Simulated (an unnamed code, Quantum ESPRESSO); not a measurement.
# Complex bands of KZnF3, cubic perovskite type, lattice constant set to 4.068 Å, part 2 of 4

Aim: how fast states decay in the gap of KZnF3, cubic perovskite type, lattice constant set to 4.068 Å.

Quantum ESPRESSO 7.5; plane-wave DFT, LDA, GBRV ultrasoft pseudopotentials; cross-check by the unnamed code with PAW datasets.

So far. Step 2 (Ground state): The run needed 10 iterations to bring the estimated error under 1e-09 Ry.

### Step 3. Complex bands with pwcond.x

Level of this step: complex band structure by pwcond; plane-wave DFT, LDA, GBRV ultrasoft pseudopotentials (Quantum ESPRESSO).

ikind = 0 solves one period of the crystal for all kz, real and complex, at each energy and k across. ewind and epsproj trim the two-dimensional plane-wave basis; nz1 sets the subslabs.

File cbs.in:

```
&inputcond
  outdir = './out'
  prefixl = 'scf'
  band_file = 'cbs'
  ikind = 0
  ewind = 4.0
  epsproj = 1e-05
  nz1 = 7
  energy0 = 7.44
  denergy = -0.24
/
4
  0.00000000 0.00000000 1.00000000
  0.50000000 0.00000000 1.00000000
  0.50000000 0.50000000 1.00000000
  0.25000000 0.00000000 1.00000000
40
```

On the command line:

```sh
> OMP_NUM_THREADS=1 mpirun -n 2 pwcond.x -in cbs.in > cbs.out
```

Output:

```text
[banner, memory and clock lines left out]
Program PWCOND v.7.5 starts

          URL

     ./out/scf.save/

     IMPORTANT: XC functional enforced from input :
     Exchange-correlation= PZ
                           (   1   1   0   0   0   0   0)
     Any further DFT definition will be discarded
     Please, verify this is what you really want

     Reading collected, re-writing distributed wavefunctions

===== INPUT FILE containing the left lead =====

     GEOMETRY:

     lattice parameter (alat)  =       7.6874  a.u.
     the volume                =     454.2965 (a.u.)^3
     the cross section         =      59.0962 (a.u.)^2
     l of the unit cell        =       1.0000 (alat)
     number of atoms/cell      =            5
     number of atomic types    =            3

     crystal axes: (cart. coord. in units of alat)
               a(1) = (  1.0000  0.0000  0.0000 )
               a(2) = (  0.0000  1.0000  0.0000 )
               a(3) = (  0.0000  0.0000  1.0000 )

   Cartesian axes

     site n.     atom                  positions (alat units)
          1        K      tau(  1)=(  0.0000  0.0000  1.0000  )
          2        F      tau(  2)=(  0.5000  0.5000  1.0000  )
          3        Zn     tau(  3)=(  0.5000  0.5000  0.5000  )
          4        F      tau(  4)=(  0.5000  0.0000  0.5000  )
          5        F      tau(  5)=(  0.0000  0.5000  0.5000  )

     nr1s                      =           32
     nr2s                      =           32
     nr3s                      =           32
     nr1sx                     =           32
     nr2sx                     =           32
     nr3sx                     =           32
     nr1                       =           36
     nr2                       =           36
     nr3                       =           36
     nr1x                      =           36
     nr2x                      =           36
     nr3x                      =           36

 _______________________________
  Radii of nonlocal spheres:

     type       ibeta     ang. mom.          radius (alat units)
       K          1         0                    0.2634
       K          2         0                    0.2634
       K          3         1                    0.2634
       K          4         1                    0.2634
       K          5         2                    0.2634
       K          6         2                    0.2634
       F          1         0                    0.1837
       F          2         0                    0.1837
       F          3         1                    0.1837
       F          4         1                    0.1837
       Zn         1         0                    0.2367
       Zn         2         0                    0.2367
       Zn         3         1                    0.2367
       Zn         4         1                    0.2367
       Zn         5         2                    0.2367
       Zn         6         2                    0.2367
----- General information -----

----- Complex band structure calculation -----

     nrx                       =           32
     nry                       =           32
     nz1                       =            7

     energy0               =         7.4E+00
     denergy               =        -2.4E-01
     nenergy               =         40
     ecut2d                =         4.0E+01
     ewind                 =         4.0E+00
     epsproj               =         1.0E-05

     number of k_|| points=    4
                       cryst. coord.
        k(    1) = (   0.0000000   0.0000000), wk =   0.2500000
        k(    2) = (   0.5000000   0.0000000), wk =   0.2500000
        k(    3) = (   0.5000000   0.5000000), wk =   0.2500000
        k(    4) = (   0.2500000   0.0000000), wk =   0.2500000
----- Information about left lead -----

     nocros                   =           26
     noins                    =           34
     norb                     =           86
     norbf                    =           86
     nrz                      =           32

      iorb      type   ibeta   ang. mom.   m       position (alat)
        1        1       1        0        1   taunew(   1)=(  0.0000  0.0000  0.0000)
        2        1       2        0        1   taunew(   2)=(  0.0000  0.0000  0.0000)
        3        1       3        1        1   taunew(   3)=(  0.0000  0.0000  0.0000)
        4        1       3        1        2   taunew(   4)=(  0.0000  0.0000  0.0000)
        5        1       3        1        3   taunew(   5)=(  0.0000  0.0000  0.0000)
        6        1       4        1        1   taunew(   6)=(  0.0000  0.0000  0.0000)
        7        1       4        1        2   taunew(   7)=(  0.0000  0.0000  0.0000)
        8        1       4        1        3   taunew(   8)=(  0.0000  0.0000  0.0000)
        9        1       5        2        1   taunew(   9)=(  0.0000  0.0000  0.0000)
       10        1       5        2        2   taunew(  10)=(  0.0000  0.0000  0.0000)
       11        1       5        2        3   taunew(  11)=(  0.0000  0.0000  0.0000)
       12        1       5        2        4   taunew(  12)=(  0.0000  0.0000  0.0000)
       13        1       5        2        5   taunew(  13)=(  0.0000  0.0000  0.0000)
       14        1       6        2        1   taunew(  14)=(  0.0000  0.0000  0.0000)
       15        1       6        2        2   taunew(  15)=(  0.0000  0.0000  0.0000)
       16        1       6        2        3   taunew(  16)=(  0.0000  0.0000  0.0000)
       17        1       6        2        4   taunew(  17)=(  0.0000  0.0000  0.0000)
       18        1       6        2        5   taunew(  18)=(  0.0000  0.0000  0.0000)
       19        2       1        0        1   taunew(  19)=(  0.5000  0.5000  0.0000)
       20        2       2        0        1   taunew(  20)=(  0.5000  0.5000  0.0000)
       21        2       3        1        1   taunew(  21)=(  0.5000  0.5000  0.0000)
       22        2       3        1        2   taunew(  22)=(  0.5000  0.5000  0.0000)
       23        2       3        1        3   taunew(  23)=(  0.5000  0.5000  0.0000)
       24        2       4        1        1   taunew(  24)=(  0.5000  0.5000  0.0000)
       25        2       4        1        2   taunew(  25)=(  0.5000  0.5000  0.0000)
       26        2       4        1        3   taunew(  26)=(  0.5000  0.5000  0.0000)
       27        3       1        0        1   taunew(  27)=(  0.5000  0.5000  0.5000)
       28        3       2        0        1   taunew(  28)=(  0.5000  0.5000  0.5000)
       29        3       3        1        1   taunew(  29)=(  0.5000  0.5000  0.5000)
       30        3       3        1        2   taunew(  30)=(  0.5000  0.5000  0.5000)
       31        3       3        1        3   taunew(  31)=(  0.5000  0.5000  0.5000)
       32        3       4        1        1   taunew(  32)=(  0.5000  0.5000  0.5000)
       33        3       4        1        2   taunew(  33)=(  0.5000  0.5000  0.5000)
       34        3       4        1        3   taunew(  34)=(  0.5000  0.5000  0.5000)
       35        3       5        2        1   taunew(  35)=(  0.5000  0.5000  0.5000)
       36        3       5        2        2   taunew(  36)=(  0.5000  0.5000  0.5000)
       37        3       5        2        3   taunew(  37)=(  0.5000  0.5000  0.5000)
       38        3       5        2        4   taunew(  38)=(  0.5000  0.5000  0.5000)
       39        3       5        2        5   taunew(  39)=(  0.5000  0.5000  0.5000)
       40        3       6        2        1   taunew(  40)=(  0.5000  0.5000  0.5000)
       41        3       6        2        2   taunew(  41)=(  0.5000  0.5000  0.5000)
       42        3       6        2        3   taunew(  42)=(  0.5000  0.5000  0.5000)
       43        3       6        2        4   taunew(  43)=(  0.5000  0.5000  0.5000)
       44        3       6        2        5   taunew(  44)=(  0.5000  0.5000  0.5000)
       45        2       1        0        1   taunew(  45)=(  0.5000  0.0000  0.5000)
       46        2       2        0        1   taunew(  46)=(  0.5000  0.0000  0.5000)
       47        2       3        1        1   taunew(  47)=(  0.5000  0.0000  0.5000)
       48        2       3        1        2   taunew(  48)=(  0.5000  0.0000  0.5000)
       49        2       3        1        3   taunew(  49)=(  0.5000  0.0000  0.5000)
       50        2       4        1        1   taunew(  50)=(  0.5000  0.0000  0.5000)
       51        2       4        1        2   taunew(  51)=(  0.5000  0.0000  0.5000)
       52        2       4        1        3   taunew(  52)=(  0.5000  0.0000  0.5000)
       53        2       1        0        1   taunew(  53)=(  0.0000  0.5000  0.5000)
       54        2       2        0        1   taunew(  54)=(  0.0000  0.5000  0.5000)
       55        2       3        1        1   taunew(  55)=(  0.0000  0.5000  0.5000)
       56        2       3        1        2   taunew(  56)=(  0.0000  0.5000  0.5000)
       57        2       3        1        3   taunew(  57)=(  0.0000  0.5000  0.5000)
       58        2       4        1        1   taunew(  58)=(  0.0000  0.5000  0.5000)
       59        2       4        1        2   taunew(  59)=(  0.0000  0.5000  0.5000)
       60        2       4        1        3   taunew(  60)=(  0.0000  0.5000  0.5000)
       61        1       1        0        1   taunew(  61)=(  0.0000  0.0000  1.0000)
       62        1       2        0        1   taunew(  62)=(  0.0000  0.0000  1.0000)
       63        1       3        1        1   taunew(  63)=(  0.0000  0.0000  1.0000)
       64        1       3        1        2   taunew(  64)=(  0.0000  0.0000  1.0000)
       65        1       3        1        3   taunew(  65)=(  0.0000  0.0000  1.0000)
       66        1       4        1        1   taunew(  66)=(  0.0000  0.0000  1.0000)
       67        1       4        1        2   taunew(  67)=(  0.0000  0.0000  1.0000)
       68        1       4        1        3   taunew(  68)=(  0.0000  0.0000  1.0000)
       69        1       5        2        1   taunew(  69)=(  0.0000  0.0000  1.0000)
       70        1       5        2        2   taunew(  70)=(  0.0000  0.0000  1.0000)
       71        1       5        2        3   taunew(  71)=(  0.0000  0.0000  1.0000)
       72        1       5        2        4   taunew(  72)=(  0.0000  0.0000  1.0000)
       73        1       5        2        5   taunew(  73)=(  0.0000  0.0000  1.0000)
       74        1       6        2        1   taunew(  74)=(  0.0000  0.0000  1.0000)
       75        1       6        2        2   taunew(  75)=(  0.0000  0.0000  1.0000)
       76        1       6        2        3   taunew(  76)=(  0.0000  0.0000  1.0000)
       77        1       6        2        4   taunew(  77)=(  0.0000  0.0000  1.0000)
       78        1       6        2        5   taunew(  78)=(  0.0000  0.0000  1.0000)
       79        2       1        0        1   taunew(  79)=(  0.5000  0.5000  1.0000)
       80        2       2        0        1   taunew(  80)=(  0.5000  0.5000  1.0000)
       81        2       3        1        1   taunew(  81)=(  0.5000  0.5000  1.0000)
       82        2       3        1        2   taunew(  82)=(  0.5000  0.5000  1.0000)
       83        2       3        1        3   taunew(  83)=(  0.5000  0.5000  1.0000)
       84        2       4        1        1   taunew(  84)=(  0.5000  0.5000  1.0000)
       85        2       4        1        2   taunew(  85)=(  0.5000  0.5000  1.0000)
       86        2       4        1        3   taunew(  86)=(  0.5000  0.5000  1.0000)
 ngper, shell number =          185          28
 ngper, n2d =          185         118
---  E-Ef =    7.4400000  k =    0.0000000   0.0000000
---  ie =          1  ik =          1
 Nchannels of the left tip =            0
 Right moving states:
   k1(2pi/a)   k2(2pi/a)   E-Ef (eV)
 Left moving states:
   k1(2pi/a)   k2(2pi/a)   E-Ef (eV)

---  E-Ef =    7.2000000  k =    0.0000000   0.0000000
---  ie =          2  ik =          1
 Nchannels of the left tip =            0
 Right moving states:
   k1(2pi/a)   k2(2pi/a)   E-Ef (eV)
 Left moving states:
   k1(2pi/a)   k2(2pi/a)   E-Ef (eV)
[... further energies and points left out ...]
---  E-Ef =   -1.6800000  k =    0.2500000   0.0000000
---  ie =         39  ik =          4
 Nchannels of the left tip =            3
 Right moving states:
   k1(2pi/a)   k2(2pi/a)   E-Ef (eV)
  -0.1080431   0.0000000  -1.6800000
   0.3016395  -0.0000000  -1.6800000
   0.3700806  -0.0000000  -1.6800000
 Left moving states:
   k1(2pi/a)   k2(2pi/a)   E-Ef (eV)
   0.1080431   0.0000000  -1.6800000
  -0.3016395  -0.0000000  -1.6800000
  -0.3700807  -0.0000000  -1.6800000

---  E-Ef =   -1.9200000  k =    0.2500000   0.0000000
---  ie =         40  ik =          4
 Nchannels of the left tip =            1
 Right moving states:
   k1(2pi/a)   k2(2pi/a)   E-Ef (eV)
  -0.0515615   0.0000000  -1.9200000
 Left moving states:
   k1(2pi/a)   k2(2pi/a)   E-Ef (eV)
   0.0515614   0.0000000  -1.9200000

Note: The following floating-point exceptions are signalling: IEEE_UNDERFLOW_FLAG IEEE_DENORMAL
Note: The following floating-point exceptions are signalling: IEEE_UNDERFLOW_FLAG IEEE_DENORMAL
```

This step gave:

| Item | Value |
| --- | --- |
| peak of the smallest κ at the zone centre | 0.473 Å⁻¹ |
| energy of the peak at the zone centre | 0 eV |
| peak of the smallest κ at (1/2, 0) | 0.871 Å⁻¹ |
| peak of the smallest κ at (1/4, 0) | 0.791 Å⁻¹ |

K across = (0, 0) in the cell's reciprocal vectors; values within 0.0025 1/Å of each other count once, columns are sorted by size at each energy, a dash where no further value was kept. The Im kz of the slowest decaying states by energy, zero at the highest filled level of the SCF mesh:

| energy (eV) | decay 1 (Å⁻¹) | decay 2 (Å⁻¹) | decay 3 (Å⁻¹) |
| --- | --- | --- | --- |
| -1.92 | 0.131 | 0.206 | 0.43 |
| -1.68 | 0.132 | 0.364 | 0.422 |
| -1.44 | 0.312 | 0.341 | 0.443 |
| -1.20 | 0.379 | 0.489 | 0.62 |
| -0.96 | 0.418 | 0.601 | 0.672 |
| -0.72 | 0.443 | 0.7 | 0.71 |
| -0.48 | 0.459 | 0.74 | 0.796 |
| -0.24 | 0.469 | 0.763 | 0.894 |
| 0.00 | 0.473 | 0.781 | 0.944 |
| 0.24 | 0.473 | 0.796 | 0.961 |
| 0.72 | 0.464 | 0.816 | 0.989 |
| 0.96 | 0.454 | 0.823 | 0.976 |
| 1.20 | 0.442 | 0.828 | 0.958 |
| 1.44 | 0.428 | 0.831 | 0.939 |
| 1.68 | 0.41 | 0.832 | 0.921 |
| 1.92 | 0.39 | 0.832 | 0.903 |
| 2.16 | 0.366 | 0.831 | 0.886 |
| 2.40 | 0.339 | 0.829 | 0.869 |
| 2.64 | 0.307 | 0.826 | 0.852 |
| 2.88 | 0.268 | 0.821 | 0.836 |
| 3.12 | 0.219 | 0.816 | 0.82 |
| 3.36 | 0.152 | 0.804 | 0.809 |
| 3.60 | 0.788 | 0.801 | 0.959 |
| 3.84 | 0.771 | 0.793 | 0.944 |
| 4.08 | 0.754 | 0.783 | 0.928 |
| 4.32 | 0.737 | 0.772 | 0.912 |
| 4.56 | 0.719 | 0.76 | 0.896 |
| 4.80 | 0.7 | 0.747 | 0.879 |
| 5.28 | 0.661 | 0.718 | 0.844 |
| 5.52 | 0.64 | 0.701 | 0.826 |
| 5.76 | 0.618 | 0.682 | 0.806 |
| 6.00 | 0.595 | 0.662 | 0.786 |
| 6.24 | 0.57 | 0.64 | 0.765 |
| 6.48 | 0.075 | 0.544 | 0.616 |
| 6.72 | 0.117 | 0.516 | 0.589 |
| 6.96 | 0.139 | 0.486 | 0.559 |
| 7.20 | 0.148 | 0.454 | 0.525 |
| 7.44 | 0.146 | 0.418 | 0.487 |

K across = (0, 0) in the cell's reciprocal vectors. Re kz of states that move upwards against energy, zero at the highest filled level of the SCF mesh:

| energy (eV) | channel 1 (Å⁻¹) | channel 2 (Å⁻¹) | channel 3 (Å⁻¹) |
| --- | --- | --- | --- |
| -1.92 | -0.112 | - | - |
| -1.44 | - | - | - |
| -0.96 | - | - | - |
| -0.48 | - | - | - |
| -0.24 | - | - | - |
| 0.00 | - | - | - |
| 0.24 | - | - | - |
| 0.72 | - | - | - |
| 1.20 | - | - | - |
| 1.68 | - | - | - |
| 2.16 | - | - | - |
| 2.64 | - | - | - |
| 2.88 | - | - | - |
| 3.36 | - | - | - |
| 3.84 | 0.179 | - | - |
| 4.32 | 0.306 | - | - |
| 4.80 | 0.404 | - | - |
| 5.28 | 0.494 | - | - |
| 5.76 | 0.584 | - | - |
| 6.00 | 0.635 | - | - |
| 6.48 | - | - | - |
| 6.96 | - | - | - |
| 7.44 | - | - | - |

K across = (1/2, 0) in the cell's reciprocal vectors; values within 0.0025 1/Å of each other count once, columns are sorted by size at each energy, a dash where no further value was kept. Im kz of the slowest decaying states against energy, zero at the highest filled level of the SCF mesh:

| energy (eV) | decay 1 (Å⁻¹) | decay 2 (Å⁻¹) | decay 3 (Å⁻¹) |
| --- | --- | --- | --- |
| -1.92 | 0.212 | 0.275 | 0.612 |
| -1.68 | 0.047 | 0.198 | 0.312 |
| -1.20 | 0.278 | 0.679 | 0.685 |
| -0.96 | 0.414 | 0.77 | 0.777 |
| -0.72 | 0.499 | 0.824 | 0.831 |
| -0.24 | 0.613 | 0.881 | 0.911 |
| 0.00 | 0.656 | 0.899 | 0.939 |
| 0.24 | 0.223 | 0.693 | 0.911 |
| 0.72 | 0.384 | 0.752 | 0.925 |
| 0.96 | 0.442 | 0.777 | 0.928 |
| 1.20 | 0.494 | 0.799 | 0.929 |
| 1.68 | 0.588 | 0.836 | 0.924 |
| 1.92 | 0.634 | 0.852 | 0.919 |
| 2.16 | 0.68 | 0.866 | 0.912 |
| 2.64 | 0.781 | 0.89 | 0.894 |
| 2.88 | 0.841 | 0.883 | 0.9 |
| 3.36 | 0.857 | 0.917 | 1.00 |
| 3.60 | 0.843 | 0.924 | 0.968 |
| 3.84 | 0.827 | 0.909 | 0.93 |
| 4.32 | 0.778 | 0.791 | 0.939 |
| 4.56 | 0.714 | 0.771 | 0.942 |
| 4.80 | 0.652 | 0.75 | 0.945 |
| 5.28 | 0.528 | 0.704 | 0.938 |
| 5.52 | 0.462 | 0.678 | 0.915 |
| 5.76 | 0.388 | 0.651 | 0.892 |
| 6.24 | 0.171 | 0.589 | 0.843 |
| 6.48 | 0.554 | 0.816 | 0.95 |
| 6.72 | 0.516 | 0.788 | 0.949 |
| 7.20 | 0.422 | 0.726 | 0.932 |
| 7.44 | 0.362 | 0.691 | 0.907 |

K across = (1/2, 1/2) in the cell's reciprocal vectors; values within 0.0025 1/Å of each other count once, columns are sorted by size at each energy, a dash where no further value was kept. The Im kz of the slowest decaying states by energy, zero at the highest filled level of the SCF mesh:

| energy (eV) | decay 1 (Å⁻¹) | decay 2 (Å⁻¹) | decay 3 (Å⁻¹) |
| --- | --- | --- | --- |
| -1.92 | 0.74 | 1.23 | 1.38 |
| -1.44 | 0.533 | 0.782 | 0.911 |
| -0.96 | 0.365 | 0.682 | 1.06 |
| -0.48 | 0.504 | 0.769 | 1.17 |
| -0.24 | 0.55 | 0.802 | 1.19 |
| 0.00 | 0.587 | 0.743 | 0.831 |
| 0.24 | 0.181 | 0.618 | 0.857 |
| 0.72 | 0.308 | 0.666 | 0.9 |
| 1.20 | 0.39 | 0.7 | 0.936 |
| 1.68 | 0.452 | 0.723 | 0.967 |
| 2.16 | 0.503 | 0.738 | 0.993 |
| 2.64 | 0.546 | 0.745 | 1.01 |
| 2.88 | 0.565 | 0.746 | 1.02 |
| 3.36 | 0.599 | 0.743 | 1.04 |
| 3.84 | 0.63 | 0.734 | 1.05 |
| 4.32 | 0.658 | 0.718 | 1.05 |
| 4.80 | 0.683 | 0.696 | 1.05 |
| 5.28 | 0.666 | 0.707 | 0.992 |
| 5.76 | 0.629 | 0.731 | 0.935 |
| 6.00 | 0.607 | 0.743 | 0.906 |
| 6.48 | 0.554 | 0.767 | 0.846 |
| 6.96 | 0.487 | 0.783 | 0.789 |
| 7.44 | 0.398 | 0.587 | 0.717 |

K across = (1/4, 0) in the cell's reciprocal vectors; values within 0.0025 1/Å of each other count once, columns are sorted by size at each energy, a dash where no further value was kept. The Im kz of the slowest decaying states by energy, zero at the highest filled level of the SCF mesh:

| energy (eV) | decay 1 (Å⁻¹) | decay 2 (Å⁻¹) | decay 3 (Å⁻¹) |
| --- | --- | --- | --- |
| -1.92 | 0.223 | 0.549 | 0.561 |
| -1.68 | 0.007 | 0.477 | 0.66 |
| -1.20 | 0.362 | 0.653 | 0.697 |
| -0.96 | 0.45 | 0.745 | 0.754 |
| -0.72 | 0.509 | 0.778 | 0.829 |
| -0.24 | 0.433 | 0.558 | 0.818 |
| 0.00 | 0.564 | 0.828 | 0.918 |
| 0.24 | 0.621 | 0.833 | 0.935 |
| 0.72 | 0.718 | 0.826 | 0.968 |
| 0.96 | 0.762 | 0.812 | 0.987 |
| 1.20 | 0.791 | 0.804 | 0.987 |
| 1.68 | 0.73 | 0.886 | 0.941 |
| 1.92 | 0.695 | 0.925 | 1.04 |
| 2.16 | 0.658 | 0.911 | 0.97 |
| 2.64 | 0.584 | 0.887 | 1.05 |
| 2.88 | 0.547 | 0.875 | 1.06 |
| 3.36 | 0.467 | 0.849 | 1.03 |
| 3.60 | 0.424 | 0.835 | 1.01 |
| 3.84 | 0.375 | 0.82 | 0.993 |
| 4.32 | 0.253 | 0.788 | 0.954 |
| 4.56 | 0.157 | 0.77 | 0.935 |
| 4.80 | 0.752 | 0.915 | 1.01 |
| 5.28 | 0.711 | 0.873 | 1.00 |
| 5.52 | 0.689 | 0.852 | 0.996 |
| 5.76 | 0.666 | 0.829 | 0.991 |
| 6.24 | 0.616 | 0.78 | 0.981 |
| 6.48 | 0.589 | 0.754 | 0.976 |
| 6.72 | 0.56 | 0.726 | 0.971 |
| 7.20 | 0.112 | 0.495 | 0.663 |
| 7.44 | 0.14 | 0.458 | 0.627 |

[end of part 2 of 4]

[Logs are printed without paths, hosts, clocks, repeated set-up lines and the standing remarks that a program may print on its own settings, such as how far it seeks lower states.]

[Hosts, paths, dates, database ids (printed as entryN), source tags and the programs' standing remarks are cut or masked in the printed files.]

[Maps of the electrostatic potential energy from the unnamed code leave out the sawtooth potential of an applied field or a dipole correction, so their vacuum need not be flat; planar profiles and work functions include it.]
